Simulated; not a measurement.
# Simulated STM of Pd(110)-(3x1)-Br, longbridge site, part 3 of 3

Aim: Tersoff-Hamann images and vacuum spectra of Pd(110)-(3x1)-Br, longbridge site.

Plane-wave DFT, PBE, built-in PAW (the session's first sound run).

So far. Step 2 (Relaxing the slab): The work function of the upper face is 5.26 eV.

## 3. Band densities for the images (continued)

Level of this step: plane-wave DFT, PBE, built-in PAW; Tersoff-Hamann images.

Band density in the cb plane at fractional x = 0.500, with atoms of Pd and Br within 0.2 Å of it.

Ten steps, logarithmic in the rise over the least value, from '0' (0.000 Å⁻³) to '9' (0.078 Å⁻³), each cell a mean:
```
11111123332111234311112211221111000000000000
11111247764111378631111222211111000000000000
11111368985213589642111122111110000000000000
11111369985213689652111111111110000000000000
11111268975212589642111111111100000000000000
11111246753112477421111111110000000000000000
11111123321111233211111111100000000000000000
11111122221111123211111111100000000000000000
11111246653111467521111111100000000000000000
11111368985213589642111111100000000000000000
11111369985214689752111111100000000000000000
11111369985213689742111111100000000000000000
11111257874212478631111111100000000000000000
11111134432111245321111111100000000000000000
11111112211111122111111111100000000000000000
11111134542111355311111111100000000000000000
11111258874212589531111111111000000000000000
11111369985213589652111111111100000000000000
11111369985213689642111111111110000000000000
11111258874212479731111222211111000000000000
11111135543111356521112222211111000000000000
11111111211111122111112200221111000000000000
```
Columns run along c (16.0 Å, from fractional 0.29 to 0.95 of the cell), rows up along b (8.3 Å). Atoms in or near the plane, at fractional coordinates: Pd at (0.41, 0.17), Pd at (0.41, 0.50), Pd at (0.41, 0.83), Pd at (0.53, 0.17), Pd at (0.52, 0.50), Pd at (0.53, 0.83), Br at (0.65, 0.00).

Band density in the cb plane at fractional x = 0.500, with atoms of Pd and Br within 0.2 Å of it.

Ten steps, logarithmic in the rise over the least value, from '0' (0.00 Å⁻³) to '9' (0.66 Å⁻³), each cell a mean:
```
00011123331001233321013422331000000000000000
00001257764113577642012333321000000000000000
00001479986214799863101222210000000000000000
00002479996214799863100011000000000000000000
00001479985213799852100000000000000000000000
00001256663102467531000000000000000000000000
00000123321000233210000000000000000000000000
00000012221000122210000000000000000000000000
00000246653102466531000000000000000000000000
00001378985214799852000000000000000000000000
00001479996214799862100000000000000000000000
00001479996214799852000000000000000000000000
00001357774113677741000000000000000000000000
00000134432001344321000000000000000000000000
00000012211000112110000000000000000000000000
00000135542001345421000000000000000000000000
00001368875103688742100000000000000000000000
00001479996214799863100000000000000000000000
00001479996214799863100111100000000000000000
00001368885113689752101333211000000000000000
00001235543102455531013433321000000000000000
00110112211001112110014401331000000000000000
```
Columns run along c (16.0 Å, from fractional 0.29 to 0.95 of the cell), rows up along b (8.3 Å). Atoms in or near the plane, at fractional coordinates: Pd at (0.41, 0.17), Pd at (0.41, 0.50), Pd at (0.41, 0.83), Pd at (0.53, 0.17), Pd at (0.52, 0.50), Pd at (0.53, 0.83), Br at (0.65, 0.00).

Band density in the cb plane at fractional x = 0.500, with atoms of Pd and Br within 0.2 Å of it.

Ten steps, logarithmic in the rise over the least value, from '0' (0.0 Å⁻³) to '9' (1.7 Å⁻³), each cell a mean:
```
00111123332101233321013433321000000000000000
00011357764213577642102444321000000000000000
00012579996314899964101233210000000000000000
00012589997325899974200111100000000000000000
00012479986214799863100000000000000000000000
00011356664112566542100000000000000000000000
00011123332001233211100000000000000000000000
00111122321001223211110000000000000000000000
00011246653112466532110000000000000000000000
00012478986214788853110000000000000000000000
00012589997325899974210000000000000000000000
00012589997315899863110000000000000000000000
00012367775213677642110000000000000000000000
00011134442101344321110000000000000000000000
00111112221001122111100000000000000000000000
00011234543102345421100000000000000000000000
00012468875213688753100000000000000000000000
00012589997315899974200011000000000000000000
00012589997315899974201222210000000000000000
00012468885214688853102344321000000000000000
00111245543112455431013444421000000000000000
00111112221001222210013301321000000000000000
```
Columns run along c (16.0 Å, from fractional 0.29 to 0.95 of the cell), rows up along b (8.3 Å). Atoms in or near the plane, at fractional coordinates: Pd at (0.41, 0.17), Pd at (0.41, 0.50), Pd at (0.41, 0.83), Pd at (0.53, 0.17), Pd at (0.52, 0.50), Pd at (0.53, 0.83), Br at (0.65, 0.00).

By hand: a state at energy E under a flat barrier decays with κ = 0.512 √(barrier in eV) Å⁻¹. For the window at +0.05 V the mean barrier is 5.26 − (+0.03) = 5.24 eV, so κ = 1.17 Å⁻¹ for states at the zone centre; the fit gives 1.27 Å⁻¹. It is larger, as for states with momentum along the surface, which decay faster.

Over the biases and setpoints the corrugation runs from 1.2 to 2.1 Å.

## 4. Varying the input

A run with a changed input: it repeats the earlier run that gave the images with kpoints.mp_grid.grid from [16, 8, 1] to [4, 2, 1]; its output block differs too.

Contents of input.yaml:

```yaml
crystal:
  lattice:
    - [3.89, 0.0, 0.0]
    - [0.0, 8.2519361364, 0.0]
    - [0.0, 0.0, 24.2882991516]
  atoms:
    - { symbol: Pd, position: [0.0, 0.0, 0.3499627515] }
    - { symbol: Pd, position: [0.0, 0.33333333, 0.3499627515] }
    - { symbol: Pd, position: [0.0, 0.66666667, 0.3499627515] }
    - { symbol: Pd, position: [0.5, 0.16666667, 0.4065876588] }
    - { symbol: Pd, position: [0.5, 0.5, 0.4065876588] }
    - { symbol: Pd, position: [0.5, 0.83333333, 0.4065876588] }
    - { symbol: Pd, position: [0.0, 0.0, 0.465983046] }
    - { symbol: Pd, position: [0.0, 0.333081513, 0.4646896559] }
    - { symbol: Pd, position: [0.0, 0.666918487, 0.4646896559] }
    - { symbol: Pd, position: [0.5, 0.1651551497, 0.5250078645] }
    - { symbol: Pd, position: [0.5, 0.5, 0.5241358478] }
    - { symbol: Pd, position: [0.5, 0.8348448503, 0.5250078645] }
    - { symbol: Pd, position: [0.0, 0.0, 0.585899747] }
    - { symbol: Pd, position: [0.0, 0.3350205824, 0.5780612189] }
    - { symbol: Pd, position: [0.0, 0.6649794176, 0.5780612189] }
    - { symbol: Br, position: [0.5, 0.0, 0.6528982689] }
kpoints:
  mp_grid: { grid: [4, 2, 1] }
hamiltonian:
  xc: pbe
scf:
  occupations: { method: fermi_dirac, width: 0.05 }
  convergence: { dr2_threshold: 1.0e-09 }
  n_extra_bands: 31
efield:
  axis: 3
  dipole_correction: true
  ramp_position: 0.97
  ramp_width: 0.06
output:
  band_densities: [{ e_range: [-0.4, 0] }, { e_range: [0, 0.4] }]
  write_potential: true
  write_density: true
  volumetric_format: npy
```

Started as:

```
> dft run input.yaml --threads 4 --pin off --max-ram 12288MiB --backend cpu --events-out ev --progress --plain --runs-dir out
```

Numbers of over 12 decimals in the logs are rounded to 6 here.

What it wrote:

```text
[...]
Crystal: 16 atoms, lattice volume = 779.655 Å³
Basis set: ecut = 420 eV, 15263 PW (Γ)
Bands: 170, of which v1, the nominal top of the filled ones, is band 139 counted from 1 (138 counted from 0)
Symmetry: 4 space group operations
[...]
k-points: 6 of 8
[...]
SCF iter   1: F=—  HF=-107371.047608 eV  |F-HF|=—  |Δ(HF+E_count)|=         —  Δρ=7.51e-3  dr2=1.78e0  ethr=1.77e-3  p=-0.102 e·Å  D=-2.38e-2 V/Å  ΔV_dip=0.58 eV  dr2_dipole=1.56e-1  V_vac-E_F(+/−)=5.14/4.57 eV  ⟨swp⟩=7.8  Hψ=4636  notcnv=0  defer=53
[...]
SCF iter  15: F=-107370.982660 eV  HF=-107370.982660 eV  |F-HF|=2.18e-10  |Δ(HF+E_count)|=  8.29e-10  Δρ=1.89e-7  dr2=6.45e-10  ethr=1.00e-12  p=-0.070 e·Å  D=-1.63e-2 V/Å  ΔV_dip=0.40 eV  dr2_dipole=1.97e-11  V_vac-E_F(+/−)=5.27/4.88 eV  ⟨swp⟩=17.2  Hψ=4454  notcnv=0
SCF 1 converged in 15 iterations: F = -107370.982660 eV  dr2 = 6.45e-10
[...]
SCF converged after 15 iterations
Free energy (F): -107370.982660 eV
[...]
Internal energy: -107370.702932 eV  (E = F + TS)
E sigma→0 (E₀):  -107370.842796 eV
Entropy (-TS):   -0.279728 eV (-17.483 meV/atom)
Fermi energy:    2.317464 eV
Dipole field:    D = -0.016264 V/Å  (p = -0.070076 e·Å, saw-weighted, corrected)
Work function:   Φ+ = 5.2733 eV   Φ− = 4.8783 eV
[...]
--- Band table (eV; the first three rows and the last of 6) ---
  k-point 0: bands = [... 135 lower, 2.1438, 2.2050, 2.2412, 2.3602, 2.3785, 2.3904, 2.4710, 2.4974, ... 27 higher]
  k-point 1: bands = [... 135 lower, 2.1769, 2.2048, 2.3563, 2.4461, 2.4829, 2.5652, 2.5656, 2.7132, ... 27 higher]
  k-point 2: bands = [... 135 lower, 2.1319, 2.1417, 2.2139, 2.2494, 2.2552, 2.3345, 2.3551, 2.4126, ... 27 higher]
  k-point 5: bands = [... 135 lower, 2.3405, 2.3486, 2.3860, 2.4411, 2.5714, 2.7836, 2.8229, 3.0808, ... 27 higher]
--- Band densities, each state counted as filled ---
  window                                       electrons  max residual (eV)  cut levels
  e_range: [-0.4, 0]                           15.750000             2.7e-6           0
  e_range: [0, 0.4]                             8.500000             9.5e-6           0
```

The job ended after 30 s (4 threads of Arm Neoverse V2, shared host; peak memory 2.4 GiB; 1.8 min of CPU time).

| quantity | this run | earlier run | difference |
| --- | --- | --- | --- |
| work function, upper face (eV) | 5.273 | 5.265 | 0.0086 |
| work function, lower face (eV) | 4.878 | 4.861 | 0.017 |
| dipole along the normal (e·Å) | -0.07008 | -0.07158 | 0.0015 |
| decay constant at -0.4 V (Å⁻¹) | 1.290 | 1.294 | -0.0040 |
| corrugation at -0.4 V, setpoint from 3.5 Å (Å) | 1.769 | 1.934 | -0.16 |
| decay constant at +0.4 V (Å⁻¹) | 1.263 | 1.245 | 0.018 |

What moves beyond 0.01 in its unit (for the dipole 0.5 % and 5e-5 e·Å, for corrugations under 0.1 Å a tenth of their size): corrugation at -0.4 V, setpoint from 3.5 Å (-0.164 Å), dipole along the normal (+0.00151 e·Å), decay constant at +0.4 V (+0.0182 Å⁻¹) and work function, lower face (+0.0171 eV).

The change shows in the results, which are not taken further.

## 5. The same run with other settings

An input spoilt on purpose, to show how the run answers: it repeats the earlier run that gave the images with basis.ecutrho_ratio to 1, and scf.max_iter set to 50; its output block differs too.

Changes to input.yaml since step 4:

```diff
@@ -23,3 +23,3 @@
 kpoints:
-  mp_grid: { grid: [4, 2, 1] }
+  mp_grid: { grid: [16, 8, 1] }
 hamiltonian:
@@ -30,2 +30,3 @@
   n_extra_bands: 31
+  max_iter: 50
 efield:
@@ -40 +41,3 @@
   volumetric_format: npy
+basis:
+  ecutrho_ratio: 1
```

What it wrote:

```text
Warning: basis.ecutrho_ratio = 1 (ecutrho = 420 eV) is below the records' recommended 1680 eV
settings of this run that can trade accuracy for cost: basis.ecutrho_ratio < 4. Do not mix this run's numbers with those of runs without the same settings; the input reference describes each key
Warning: basis.ecutrho_ratio 1 (ecutrho = 420 eV, dense FFT grid 20×48×128): the grid does not resolve the core-correction charge of Br (measure 0.09 e/Å^2.5); warned from 0.08. The energy and each atom's force then go with where the atoms sit on the grid: [figures from the program's tests cut] If this deck is also warned that a cutoff or its ratio is below what is recommended, mend that before anything below. First try basis.xc_grid, which is 1 on this run (the dense grid itself), where it is not refused (2, then 3). Above 1 the core-correction charge is laid on the exchange–correlation grid, and this warning is never given, whether or not the level is enough: [rest of the remark cut]
[...]
Crystal: 16 atoms, lattice volume = 779.655 Å³
Basis set: ecut = 420 eV, 15263 PW (Γ)
Bands: 170, of which v1, the nominal top of the filled ones, is band 139 counted from 1 (138 counted from 0)
Symmetry: 4 space group operations
[...]
k-points: 45 of 128
[...]
SCF iter   1: F=—  HF=-107374.404132 eV  |F-HF|=—  |Δ(HF+E_count)|=         —  Δρ=7.74e-3  dr2=1.88e0  ethr=1.77e-3  p=-0.105 e·Å  D=-2.43e-2 V/Å  ΔV_dip=0.59 eV  dr2_dipole=2.35e-1  V_vac-E_F(+/−)=5.12/4.53 eV  ⟨swp⟩=8.2  Hψ=34453  notcnv=0  defer=375
[...]
SCF iter  16: F=-107374.398614 eV  HF=-107374.398614 eV  |F-HF|=6.69e-10  |Δ(HF+E_count)|=  1.60e-10  Δρ=1.34e-7  dr2=1.68e-10  ethr=1.00e-12  p=-0.068 e·Å  D=-1.57e-2 V/Å  ΔV_dip=0.38 eV  dr2_dipole=1.30e-12  V_vac-E_F(+/−)=5.27/4.89 eV  ⟨swp⟩=17.1  Hψ=35121  notcnv=0
WARN: efield: at this solve's end the planar-averaged density reaches 7.74e-4 e/Å³ inside the ramp window [0.9288, 0.0712] (bound 1e-5 e/Å³), and -7.48e-4 e/Å³ on another of its planes; the window's nearer edge stands 6.70 Å from this solve's nearest atom along the axis. Its work functions, free energy, forces, stress, dipole, levels and responses can be off, and this figure does not tell by how much. The cell may have no vacuum along `efield.axis`. A short vacuum, a low `basis.ecutwfc` or `basis.ecutrho_ratio` and negative occupations (`scf.occupations.method`) can put density there. See the manual's quickstart, § The vacuum guard
SCF 1 converged in 16 iterations: F = -107374.398614 eV  dr2 = 1.68e-10
[...]
SCF converged after 16 iterations
Free energy (F): -107374.398614 eV
[...]
Internal energy: -107374.117426 eV  (E = F + TS)
E sigma→0 (E₀):  -107374.258020 eV
Entropy (-TS):   -0.281188 eV (-17.574 meV/atom)
Fermi energy:    2.338611 eV
Dipole field:    D = -0.015673 V/Å  (p = -0.067528 e·Å, saw-weighted, corrected)
Work function:   Φ+ = 5.2656 eV   Φ− = 4.8871 eV
[...]
Vacuum region:   at the solve's end the planar-averaged density reaches 7.74e-4 e/Å³ inside the ramp window [0.9288, 0.0712] (bound 1e-5 e/Å³), and -7.48e-4 e/Å³ on another of its planes
[...]
--- Band table (eV; the first three rows and the last of 45) ---
  k-point 0: bands = [... 135 lower, 2.1697, 2.2118, 2.2388, 2.3711, 2.4028, 2.4300, 2.5129, 2.5338, ... 27 higher]
  k-point 1: bands = [... 135 lower, 2.1518, 2.2528, 2.3208, 2.4705, 2.4800, 2.5436, 2.5656, 2.7238, ... 27 higher]
  k-point 2: bands = [... 135 lower, 2.2070, 2.2512, 2.3635, 2.3963, 2.4336, 2.5654, 2.5954, 2.7472, ... 27 higher]
  k-point 44: bands = [... 135 lower, 2.3674, 2.3819, 2.4401, 2.4747, 2.5812, 2.7890, 2.8332, 3.0940, ... 27 higher]
--- Band densities, each state counted as filled ---
  window                                       electrons  max residual (eV)  cut levels
  e_range: [-0.4, 0]                           16.078125             4.1e-6           0
  e_range: [0, 0.4]                             7.953125             3.8e-5           0
  cut as the run's density is: basis.ecutrho_ratio is under 4
[...]
```

Wall time 5 min (4 threads); peak memory 6.7 GiB.

| quantity | this run | earlier run | difference |
| --- | --- | --- | --- |
| work function, upper face (eV) | 5.266 | 5.265 | 8.6e-4 |
| work function, lower face (eV) | 4.887 | 4.861 | 0.026 |
| dipole along the normal (e·Å) | -0.06753 | -0.07158 | 0.0041 |

What moves beyond 0.01 in its unit (for the dipole 0.5 % and 5e-5 e·Å): dipole along the normal (+0.00405 e·Å) and work function, lower face (+0.0259 eV).

With this change the program also warns of density in the ramp of the sawtooth; these numbers are not the system's.

## 6. Summary of results

| Item | Value |
| --- | --- |
| work function | 5.26 eV |
| filled states, sample bias -0.05 V, setpoint the mean density at 3.5 Å | corrugation 1.7 Å, highest over Br |
| filled states, sample bias -0.4 V, setpoint the mean density at 3.5 Å | corrugation 1.9 Å, highest over Br |
| filled states, sample bias -1.2 V, setpoint the mean density at 3.5 Å | corrugation 1.6 Å, highest over Br |
| empty states, sample bias +0.05 V, setpoint the mean density at 3.5 Å | corrugation 2.1 Å, highest over Br |
| empty states, sample bias +0.4 V, setpoint the mean density at 3.5 Å | corrugation 2.1 Å, highest over Br |
| empty states, sample bias +1.2 V, setpoint the mean density at 3.5 Å | corrugation 1.2 Å, highest over Br |

What this shows: The bright spots lie over Br in the filled states and over Br in the empty states, with corrugations from 1.2 to 2.1 Å. Between 3 and 5 Å the density falls as exp(−2κz) with κ from 1.17 to 1.32 Å⁻¹, so the current drops by a factor of 10 to 14 per ångström. Windows of 0.1 eV or less hold few states of the mesh, so their images are sensitive to sampling. The Tersoff-Hamann model takes an s-wave tip and leaves out forces between tip and sample. The in-plane cell was held at the value typed in, not relaxed. Spin-orbit coupling is left out, which matters for the bands of elements this heavy.

[Logs are printed without paths, hosts, clocks, repeated set-up lines and the standing remarks that a program may print on its own settings, such as how far it seeks lower states.]

[Hosts, paths, dates, database ids (printed as entryN), source tags and the programs' standing remarks are cut or masked in the printed files.]
